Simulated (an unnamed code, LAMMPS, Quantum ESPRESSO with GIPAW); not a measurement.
# What 11B and 29Si NMR sees in a model amorphous boron-doped silica

The model is an amorphous boron-doped silica of 44 atoms, Si13B2O29, relaxed by DFT.

```
Si B O
1.0
     8.91819   -0.07203    0.23670
    -0.07203    8.79323   -0.22933
     0.23670   -0.22933    8.31888
Si B O
13 2 29
Direct
  0.86422 0.05119 0.01163
  0.81899 0.52237 0.98530
  0.15543 0.63603 0.05215
  0.88924 0.67393 0.54033
  0.04895 0.17125 0.51347
  0.70804 0.80711 0.81580
  0.20709 0.68016 0.67937
  0.62497 0.28566 0.15377
  0.52479 0.22458 0.50931
  0.00899 0.88077 0.27403
  0.41397 0.94920 0.72509
  0.17759 0.16168 0.86395
  0.79612 0.36095 0.63996
  0.33001 0.38639 0.05137
  0.24757 0.38982 0.49449
  0.88272 0.95304 0.16872
  0.11539 0.32873 0.43689
  0.74043 0.75126 0.62846
  0.49067 0.06169 0.59117
  0.13887 0.15757 0.67622
  0.45554 0.31558 0.09799
  0.30504 0.03199 0.86814
  0.72516 0.67008 0.93816
  0.61558 0.33282 0.63819
  0.53886 0.87123 0.82887
  0.31642 0.82063 0.62441
  0.83225 0.93926 0.85598
  0.36956 0.30044 0.47144
  0.14546 0.79707 0.16300
  0.07108 0.01803 0.39572
  0.72327 0.44315 0.13250
  0.85227 0.49303 0.51967
  0.87320 0.20110 0.56977
  0.03118 0.71134 0.65226
  0.98547 0.56513 0.04560
  0.27660 0.52094 0.12658
  0.84054 0.40683 0.82407
  0.92220 0.74535 0.36798
  0.25965 0.52943 0.57200
  0.71713 0.15807 0.03950
  0.02522 0.13818 0.97746
  0.25037 0.32433 0.92513
  0.61918 0.21966 0.33435
  0.22350 0.66584 0.87118
```

Atoms are numbered through the whole cell, in this order.

| atom | surroundings | further | mean bond (Å) | bridge angle (°) |
| --- | --- | --- | --- | --- |
| Si1 | Q4 | next 4 Si | 1.626 | 144 |
| Si2 | Q4 | next 4 Si | 1.635 | 148 |
| Si3 | Q4 | next 1 B, 3 Si | 1.642 | 143 |
| Si4 | Q4 | next 4 Si | 1.621 | 139 |
| Si5 | Q4 | next 1 B, 3 Si | 1.633 | 140 |
| Si6 | Q4 | next 4 Si | 1.625 | 139 |
| Si7 | Q4 | next 1 B, 3 Si | 1.625 | 147 |
| Si8 | Q4 | next 1 B, 3 Si | 1.637 | 147 |
| Si9 | Q4 | next 1 B, 3 Si | 1.628 | 146 |
| Si10 | Q4 | next 4 Si | 1.634 | 143 |
| Si11 | Q4 | next 4 Si | 1.638 | 141 |
| Si12 | Q4 | next 1 B, 3 Si | 1.626 | 146 |
| Si13 | Q4 | next 4 Si | 1.632 | 135 |
| B14 | B[3] | next 3 Si | 1.382 | 142 |
| B15 | B[3] | next 3 Si | 1.367 | 145 |

Q: Estimate the NMR parameters of these atoms (PBE; GIPAW shieldings, PAW field gradients).

Shifts follow from reference lines fitted to measured solids with this functional and these files. 11B: δ = (94.1 − σ) / 0.982, zero at BF3·OEt2, fitted to 4 measured sites in BN, Ca(BH4)2, CaB2Si2O8 and Na2Al2B2O7, with a scatter of 0.19 ppm (standard error over the points kept); 29Si: δ = (307.6 − σ) / 1.246, zero at TMS, fitted to 11 measured sites in Al2Si2O5(OH)4, Al2SiO5, BaSiO3, Li2Si2O5, LiAlSi2O6, Mg3Si4O10(OH)2, Na2Si2O5, SiO2 and SrLi2SiO4 and others, with a scatter of 1.4 ppm (standard error over the points kept). Those crystals were relaxed in atoms and cell by the unnamed code on the PAW set used for this model (soft_1). The σ that goes into the lines is σ_iso plus the shape term of a spherical sample, 6.8 ppm here. NaBH4 (an ordered model of a disordered phase, 8 ppm off the line) was left out of the boron fit. The silicon line rests on four-coordinate oxides alone. Of the shifts, some of 29Si (fitted from -108.5 to -68 ppm) lie beyond the fitted range, where the error can exceed the scatter.

σ_iso holds no macroscopic shape term. C_Q is for 11B.

| atom | σ_iso (ppm) | span (ppm) | δ_iso (ppm) | C_Q (MHz) | η_Q |
| --- | --- | --- | --- | --- | --- |
| Si1 | 433.5 | 19.1 | -106.5 | - | - |
| Si2 | 438.5 | 34.7 | -110.5 | - | - |
| Si3 | 431.7 | 34.6 | -105.0 | - | - |
| Si4 | 426.7 | 34.4 | -101.0 | - | - |
| Si5 | 432.8 | 39.3 | -105.9 | - | - |
| Si6 | 427.5 | 16.9 | -101.7 | - | - |
| Si7 | 438.9 | 21.7 | -110.8 | - | - |
| Si8 | 440.1 | 16.0 | -111.8 | - | - |
| Si9 | 437.5 | 21.4 | -109.7 | - | - |
| Si10 | 431.4 | 16.4 | -104.8 | - | - |
| Si11 | 428.6 | 12.5 | -102.6 | - | - |
| Si12 | 436.9 | 23.3 | -109.2 | - | - |
| Si13 | 423.7 | 14.4 | -98.6 | - | - |
| B14 | 76.9 | 10.1 | 10.6 | 2.36 | 0.12 |
| B15 | 77.9 | 7.8 | 9.6 | 2.47 | 0.08 |

Over the 13 sites of class Q4, δ_iso falls with the mean bridging angle, by 0.98 ppm for each degree (correlation -0.96). A cell this small, quenched at 50 K/ps, samples local units but gives no reliable shares of them. Strain and the lack of motion tend to raise the couplings of tetrahedral and modifier sites above measured ones. The response used a single k-point, (¼, ¼, ¼). In tests on three oxide cells of about 25 atoms that left errors of 1 to 3.5 ppm on Si and Al, under 1 ppm on B, Li and H and 5 to 12 ppm on O (r.m.s., against a shifted 2×2×2 mesh); other nuclei were not tested. Spans missed by up to 10 ppm on Si and Al and by tens of ppm on O, so none are given for anions.

Wall times in the study that this comes from, which may hold more runs than are used here (PBE, Si13B2O29, 44 atoms), on shared hosts:

| program | run | k-mesh | cutoff | hardware | wall time |
| --- | --- | --- | --- | --- | --- |
| unnamed code | SCF and fields at the nuclei | 2×2×2 | 420 eV | 4 threads of Intel Xeon Platinum 8259CL at 2.50GHz (Skylake/Cascade Lake) | 26 s |

Each time is that of one step. Some steps read the files of earlier runs, which need not all be listed here.

[Logs are printed without paths, hosts, clocks, repeated set-up lines and the standing remarks that a program may print on its own settings, such as how far it seeks lower states.]

[Hosts, paths, dates, database ids (printed as entryN), source tags and the programs' standing remarks are cut or masked in the printed files.]

[Where a shifted k mesh is named, it is that of the shielding runs; field gradients and relaxations by the unnamed code can have run on the unshifted mesh.]

[This study's Quantum ESPRESSO runs used a patched development version (8.0dev).]
